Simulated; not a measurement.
## TeMoS (2H monolayer): band gap by G0W0 on PBE

Wanted: the gap of TeMoS (2H monolayer) with a many-body correction, and the time that it takes.

Method: PBE, then G0W0 on it, plane waves, PAW.

This is a report of a sequence of runs, with most program output left out.

## 1. Starting point

The cell holds 3 atoms: 1 Mo, 1 S and 1 Te. Its edges and angles: a = 3.367 Å, b = 3.367 Å, c = 34.000 Å, α = 90.0°, β = 90.0°, γ = 120.0°. Vacuum lies along c.

The start is a generated structure, not a measured one. At the settings of the band run the largest force is still 0.12 eV/Å. Spin-orbit coupling is left out unless a step names it. The Coulomb interaction is cut off across the vacuum.

## 2. Relaxing the structure

The structure is relaxed first.

This step: DFT, PBE-D3(BJ), plane waves, PAW; PAW set soft_1.

The input, input.yaml:

```yaml
crystal:
  lattice:
    - [3.3675, 0.0, 0.0]
    - [-1.68375, 2.9163405472, 0.0]
    - [0.0, 0.0, 34.0]
  atoms:
    - { symbol: Mo, position: [0.3333333333, 0.6666666667, 0.5] }
    - { symbol: S, position: [0.6666666667, 0.3333333333, 0.5497058823] }
    - { symbol: Te, position: [0.6666666667, 0.3333333333, 0.4502941177] }
  periodic: [true, true, false]
kpoints:
  mp_grid: { grid: [9, 9, 1] }
hamiltonian:
  xc: pbe
  dispersion: d3bj
  pseudopotentials: { kind: paw, paw: { folder: soft_1 } }
scf:
  occupations: { method: fermi_dirac, width: 0.02 }
relax:
  f_tol: 0.01
  max_steps: 100
  cell: {}
output:
  write_density: true
  write_potential: true
  elf: true
  volumetric_format: npy
```

Command:

```bash
$ dft run input.yaml --threads 8 --pin off --max-ram 17510MiB --backend cpu --events-out ev --progress --plain --runs-dir out
```

It took 17 s on 8 threads of Arm Neoverse N1, shared host; peak memory 0.8 GiB; 1.9 min of CPU time.

Step by step:

```tsv
step	energy less that of the first step (eV)	largest force component (eV/Å)	volume (Å³)
1	0.0000	5.3428	333.91
2	-0.4908	1.5768	333.96
3	-0.5686	0.3827	327.62
4	-0.5746	0.1554	326.19
5	-0.5757	0.0075	325.88
6*	-0.5754	0.0072	325.88
```

Relaxation steps marked * repeat the geometry before them on a plane-wave basis chosen anew for their cell, so energy and pressure can jump there.

Forces are held to the 6 operations that the run works with; a distortion that breaks them can't arise in this run.

```tsv
cell as run	before	after	change
a (Å)	3.367	3.327	-1.2 %
b (Å)	3.367	3.327	-1.2 %
```

The atoms that moved most (Å, along periodic axes as changes of fractional coordinates times the final cell, across vacuum about the mean position):

```tsv
atom	dx	dy	dz	length
Mo1	0.000	0.000	0.144	0.144
Te3	0.000	0.000	-0.077	0.077
S2	0.000	0.000	-0.067	0.067
```

Final coordinates:

```xyz
3
Lattice="3.3268 0.0000 0.0000 -1.6634 2.8811 0.0000 0.0000 0.0000 34.0000" Properties=species:S:1:pos:R:3
Mo    0.0000    1.9207   17.1441
S     1.6634    0.9604   18.6233
Te    1.6634    0.9604   15.2326
```

The program's warnings for this run: xc potential rough in thin density.

## 3. Bands along the symmetry lines

Levels along a band path and on the mesh show where this functional puts the band edges.

This step: DFT, PBE, plane waves, PAW; PAW set soft_1.

The cell differs from the one that the last finished run ended in (c 34.000 → 30.000 Å).

The input, input.yaml:

```yaml
crystal:
  lattice:
    - [3.3267677371, 0.0, 0.0]
    - [-1.6633838686, 2.8810653728, 0.0]
    - [0.0, 0.0, 30.0]
  atoms:
    - { symbol: Mo, position: [0.3333333333, 0.6666666667, 0.5072025434] }
    - { symbol: S, position: [0.6666666667, 0.3333333333, 0.5565121321] }
    - { symbol: Te, position: [0.6666666667, 0.3333333333, 0.4434878679] }
  periodic: [true, true, false]
kpoints:
  mp_grid: { grid: [6, 6, 1] }
  band_path:
    path:
      - [0, 0, 0]
      - [0.5, 0, 0]
      - [0.3333333333333, 0.3333333333333, 0]
      - [0, 0, 0]
    npoints: 10
hamiltonian:
  xc: pbe
  pseudopotentials: { kind: paw, paw: { folder: soft_1 } }
scf:
  occupations: { method: fermi_dirac, width: 0.02 }
  n_extra_bands: 5
output:
  eigenvalues: true
  forces: true
  stress: true
  write_density: true
  write_potential: true
  elf: true
  volumetric_format: npy
```

It took 4.5 s on 8 threads; peak memory 0.68 GiB; 30 s of CPU time.

This step gave:

* filled bands: 18
* gap: 1.165 eV
* valence top at: Γ
* conduction bottom at: k = (0.200, 0.200, 0.000)
* least direct gap: 1.513 eV
* cell height: 30 Å
* thickness between outer atoms: 3.391 Å
* ionisation potential (top face): 5.910 eV
* electron affinity (top face): 4.745 eV

Over mesh and path the gap is 1.165 eV, from k = Γ to k = (0.200, 0.200, 0.000). The least direct gap found is 1.513 eV, at k = (0.333, 0.333, 0.000). On the 6×6×1 mesh alone the same run gives 1.193 eV, so that mesh misses an edge of PBE: 1.193 − 1.165 = +0.028 eV.

The electronic bands at the labelled points (eV, zero at the top of the highest nominally filled band):

```tsv
point	band 15	band 16	band 17	band 18	band 19	band 20	band 21	band 22
Γ	-2.59	-0.92	-0.92	0.00	2.61	2.61	3.74	3.74
halfway	-2.63	-1.84	-1.07	-0.63	1.40	2.22	2.68	3.61
M	-3.02	-2.07	-0.76	-0.53	1.73	1.82	3.21	3.83
halfway	-3.18	-2.39	-2.00	-0.35	1.48	2.21	2.86	3.61
K	-3.41	-3.16	-2.10	-0.32	1.19	2.15	2.92	4.27
halfway	-3.04	-1.75	-1.58	-0.44	1.20	1.96	2.47	3.59
Γ	-2.59	-0.92	-0.92	0.00	2.61	2.61	3.74	3.74
```

Valence density in the ca plane at fractional y = 0.333, with atoms of S and Te within 0.2 Å of it. It is the smooth field of the valence electrons, not physical close to the nuclei.

Values in e/Å³, 5 rows by 16 columns, each cell a mean:
```
 0  0  0  0  0  3  1  0  1  1  0  0  0  0  0  0
 0  0  0  0  1 11  2  0  1  1  0  0  0  0  0  0
 0  0  0  0  0  3  1  0  1  1  0  0  0  0  0  0
 0  0  0  0  0  0  0  1  0  0  0  0  0  0  0  0
 0  0  0  0  0  0  0  1  0  0  0  0  0  0  0  0
```
Columns run along c (16.0 Å, from fractional 0.27 to 0.80 of the cell), rows up along a (3.3 Å). Atoms in or near the plane, at fractional coordinates: S at (0.56, 0.67), Te at (0.44, 0.67).

ELF in the ca plane at fractional y = 0.333, with atoms of S and Te within 0.2 Å of it. It is the smooth field of the valence electrons, not physical close to the nuclei.

Ten even steps from '0' (0.00) to '9' (0.94), each cell a mean:
```
00000000000002468754455322478888742000000000
00000000000024788631135423685589974200000000
00000000000025798510024423661179985200000000
00000000000025788520024423672289975200000000
00000000000013678643345422587799863100000000
00000000000001246655555222357776421000000000
00000000000000012334442123223321000000000000
00000000000000001123331133112110000000000000
00000000000000124555553222235553210000000000
```
Columns run along c (16.0 Å, from fractional 0.21 to 0.74 of the cell), rows up along a (3.3 Å). Atoms in or near the plane, at fractional coordinates: S at (0.56, 0.67), Te at (0.44, 0.67).

## 4. The quasiparticle correction

G0W0 replaces the xc potential by a self-energy built once from the orbitals of the start. Levels are corrected in the window of bands that the input names, at points of the mesh.

This step: G0W0 on PBE, plane waves, PAW; PAW set soft_1.

input.yaml, the sections that differ from step 3:

```yaml
kpoints:
  mp_grid: { grid: [6, 6, 1] }
scf:
  occupations: { method: fixed }
  convergence: { dr2_threshold: 1.0e-10 }
gw:
  n_empty_bands: 342
  ecut_chi: 65.0
  qp_bands: [v2, c2]
  qp_kpoints: band_edges
  screening: { model: contour_deformation }
# crystal, hamiltonian: as in step 3
# output: removed
```

The job ended after 2.5 min (8 threads; peak memory 4.6 GiB).

Numbers from this step:

```
bands summed                                    : 360
plane waves in the screening matrix             : 327
q-points in the mesh                            : 36
G0W0 gap over the corrected points              : 1.811 eV
k of the valence top                            : 0, 0, 0
k of the conduction bottom                      : 0.1667, 0.1667, 0
starting gap on the mesh                        : 1.193 eV
Z at the valence top                            : 0.7044
Z at the conduction bottom                      : 0.7182
least direct G0W0 gap over the corrected points : 2.136 eV
```

Over all 7 irreducible mesh points the G0W0 gap is 1.811 eV, from k = Γ to k = (0.167, 0.167, 0.000). The PBE gap of this run on the mesh is 1.193 eV. Other states bound it: the two that bound the G0W0 gap lie 1.198 eV apart in PBE, so state for state the correction is 1.811 − 1.198 = +0.613 eV, while gap against gap it is 1.811 − 1.193 = +0.618 eV.

Labels follow the order of the start: v1 is the top filled band, c1 the lowest empty one; levels that stay degenerate share a row, the window can cut a multiplet, doubted levels are not marked in this list, bands outside the window were not corrected, and the list may be a part of the corrected levels. The levels before and after the correction (eV, zero at the valence-band top of each column):

```tsv
	conduction bottom	valence top
Kohn-Sham	1.19	0.00
G0W0	1.81	0.00
```

```tsv
	level	occupation	energy (eV)
Kohn-Sham	Γ v2	2	-0.919
Kohn-Sham	Γ v1	2	0.000
Kohn-Sham	Γ c1-c2	0	2.611
Kohn-Sham	(0.167 0.167 0) v2	2	-1.578
Kohn-Sham	(0.167 0.167 0) v1	2	-0.443
Kohn-Sham	(0.167 0.167 0) c1	0	1.198
Kohn-Sham	(0.167 0.167 0) c2	0	1.959
G0W0	Γ v2	2	-0.769
G0W0	Γ v1	2	0.000
G0W0	Γ c1-c2	0	3.275
G0W0	(0.167 0.167 0) v2	2	-1.735
G0W0	(0.167 0.167 0) v1	2	-0.433
G0W0	(0.167 0.167 0) c1	0	1.811
G0W0	(0.167 0.167 0) c2	0	2.629
```

The parts of the quasiparticle energy for the two states that bound the G0W0 gap, in eV on the run's own scale (QP = start + Σx + Σc − Vxc, with Σc at the quasiparticle energy):

```tsv
edge	k	band	start	Σx	Σc	Vxc	Z	QP
valence top	Γ	18	−5.165	−17.982	0.916	−17.068	0.704	−5.163
conduction bottom	(0.167, 0.167, 0.000)	19	−3.967	−13.519	−3.383	−17.517	0.718	−3.352
```

## 5. Spin-orbit coupling in PBE

This run has two-component orbitals with spin-orbit coupling.

This step: DFT, PBE with spin-orbit coupling, plane waves, PAW; PAW set soft_1.

The input, input.yaml:

```yaml
crystal:
  lattice:
    - [3.3267677371, 0.0, 0.0]
    - [-1.6633838686, 2.8810653728, 0.0]
    - [0.0, 0.0, 30.0]
  atoms:
    - { symbol: Mo, position: [0.3333333333, 0.6666666667, 0.5072025434] }
    - { symbol: S, position: [0.6666666667, 0.3333333333, 0.5565121321] }
    - { symbol: Te, position: [0.6666666667, 0.3333333333, 0.4434878679] }
  periodic: [true, true, false]
kpoints:
  mp_grid: { grid: [6, 6, 1] }
  band_path:
    path:
      - [0.0, 0.0, 0.0]
      - [0.5, 0.0, 0.0]
      - [0.3333333333, 0.3333333333, 0.0]
      - [0.2, 0.2, 0.0]
    npoints: 1
hamiltonian:
  xc: pbe
  pseudopotentials: { kind: paw_fr, paw: { folder: soft_1 } }
scf:
  occupations: { method: fermi_dirac, width: 0.02 }
  n_extra_bands: 10
magnetization:
  noncollinear: true
  spin_orbit: true
output:
  eigenvalues: true
  forces: true
  stress: true
```

Wall time 11 s (8 threads); peak memory 1.6 GiB.

Numbers from this step:

| Property | Result |
| --- | --- |
| gap | 1.151 eV |
| valence top at | Γ |
| conduction bottom at | k = (0.200, 0.200, 0.000) |
| least direct gap | 1.401 eV |
| cell height | 30 Å |
| thickness between outer atoms | 3.391 Å |
| ionisation potential (top face) | 5.904 eV |
| electron affinity (top face) | 4.753 eV |

Over mesh and listed points the gap is 1.151 eV, from k = Γ to k = (0.200, 0.200, 0.000). The least direct gap found is 1.401 eV, at k = (0.333, 0.333, 0.000). On the 6×6×1 mesh alone the same run gives 1.170 eV, so that mesh misses an edge of PBE+SOC: 1.170 − 1.151 = +0.019 eV. PBE+SOC against PBE: 1.151 − 1.165 = −0.014 eV, with the same mesh, set of files (read in its fully relativistic form for the spin-orbit run) and cutoff, and both edges at the same k points. The spin-orbit run sees mesh and listed points alone, so its gap is an upper bound: the coupling can move an edge off these points, the more so as this crystal has no centre of inversion, and the change over the zone, its sign included where it is small, is not known.

## 6. Side by side

Each gap is the least one over the points named; times are wall times on shared hosts, not benchmarks. A G0W0 time includes the run's own self-consistent start. Runs with listed points see these and the mesh alone, so an edge that moves elsewhere is missed. Rows marked * are further runs, not shown as steps, whose inputs differ from the G0W0 step on the same start in the columns given; solver thresholds can differ too.

```tsv
level	mesh	files, cutoff	bands summed, screening	points	gap (eV)	valence top	conduction bottom	least direct gap (eV)	time
PBE	6×6×1	soft_1 PAW, 420 eV	-	mesh and path	1.165	Γ	(0.200, 0.200, 0.000)	1.513	4.5 s
PBE+SOC	6×6×1	soft_1 PAW, 420 eV	-	mesh and listed points	1.151	Γ	(0.200, 0.200, 0.000)	1.401	11 s
G0W0@PBE*	6×6×1	soft_1 PAW, 420 eV	159, 36 eV	all 7 irreducible mesh points	1.814	Γ	(0.167, 0.167, 0.000)	2.139	34 s
G0W0@PBE	6×6×1	soft_1 PAW, 420 eV	360, 65 eV	all 7 irreducible mesh points	1.811	Γ	(0.167, 0.167, 0.000)	2.136	2.5 min
```

## 7. What came out

| Item | Value |
| --- | --- |
| PBE gap over mesh and path | 1.165 eV, from k = Γ to k = (0.200, 0.200, 0.000) |
| G0W0@PBE gap over all 7 irreducible mesh points | 1.811 eV, from k = Γ to k = (0.167, 0.167, 0.000) |
| PBE+SOC gap over mesh and listed points | 1.151 eV |
| GW settings | 6×6×1 mesh, 342 empty bands, screening to 65 eV, PAW set soft_1 files |
| known limits | finite bands, screening cutoff and k mesh; no spin-orbit coupling in G0W0; screening cutoff under 40 eV in some runs |

**Reading.** Over all 7 irreducible mesh points the G0W0 gap is 1.811 eV, from k = Γ to k = (0.167, 0.167, 0.000). The PBE gap of this run on the mesh is 1.193 eV. Other states bound it: the two that bound the G0W0 gap lie 1.198 eV apart in PBE, so state for state the correction is 1.811 − 1.198 = +0.613 eV, while gap against gap it is 1.811 − 1.193 = +0.618 eV. The valence state moves by −5.163 − (−5.165) = +0.002 eV and the conduction state by −3.352 − (−3.967) = +0.615 eV, on the run's own scale; with 159 bands the edge states move by +0.297 and +0.913 eV, so the split between the edges depends on the bands and cutoff. Over mesh and path, PBE puts the conduction bottom at k = (0.200, 0.200, 0.000), where no G0W0 correction was computed. The G0W0 gap over the whole zone is therefore not known from this run; at its settings it can only be equal to or under the 1.811 eV found, and no correction is carried over from another point. For the start itself the gap is 1.165 eV over mesh and path and 1.193 eV on the mesh of the G0W0 run. From 159 bands and 36 eV to 360 bands and 65 eV the gap moves by 1.811 − 1.814 = −0.003 eV; bands and screening cutoff rise together, so their parts are not told apart. Two runs can't test a law of convergence, so the limit is not known. PBE+SOC against PBE: 1.151 − 1.165 = −0.014 eV, with the same mesh, set of files (read in its fully relativistic form for the spin-orbit run) and cutoff, and both edges at the same k points. The spin-orbit run sees mesh and listed points alone, so its gap is an upper bound: the coupling can move an edge off these points, the more so as this crystal has no centre of inversion, and the change over the zone, its sign included where it is small, is not known. What spin-orbit coupling does to the G0W0 levels was not computed, so no sum with the G0W0 gap is formed. The G0W0 runs are scalar-relativistic. No pair of G0W0 runs that differ in the mesh alone is shown (6×6×1 is a supercell whose nearest images lie 20 Å apart), so the error from the mesh is not known here. G0W0 is shown with one set of atomic data (soft_1 PAW), so the error from the files is not known here. A screening cutoff under 40 eV is crude: G0W0@PBE with 159 bands at 36 eV.

[Paths, hosts, dates, memory and timing lines, banners, echoed tables and standing remarks are left out of the program output.]

[Logs are printed without paths, hosts, clocks, repeated set-up lines and the standing remarks that a program may print on its own settings, such as how far it seeks lower states.]

[Runs of the session that timed out or met a known fault of the program may be left out.]

[Cells called generated may have been cut or substituted from an entry of the Crystallography Open Database or the Materials Project.]

[Hosts, paths, dates, database ids (printed as entryN), source tags and the programs' standing remarks are cut or masked in the printed files.]
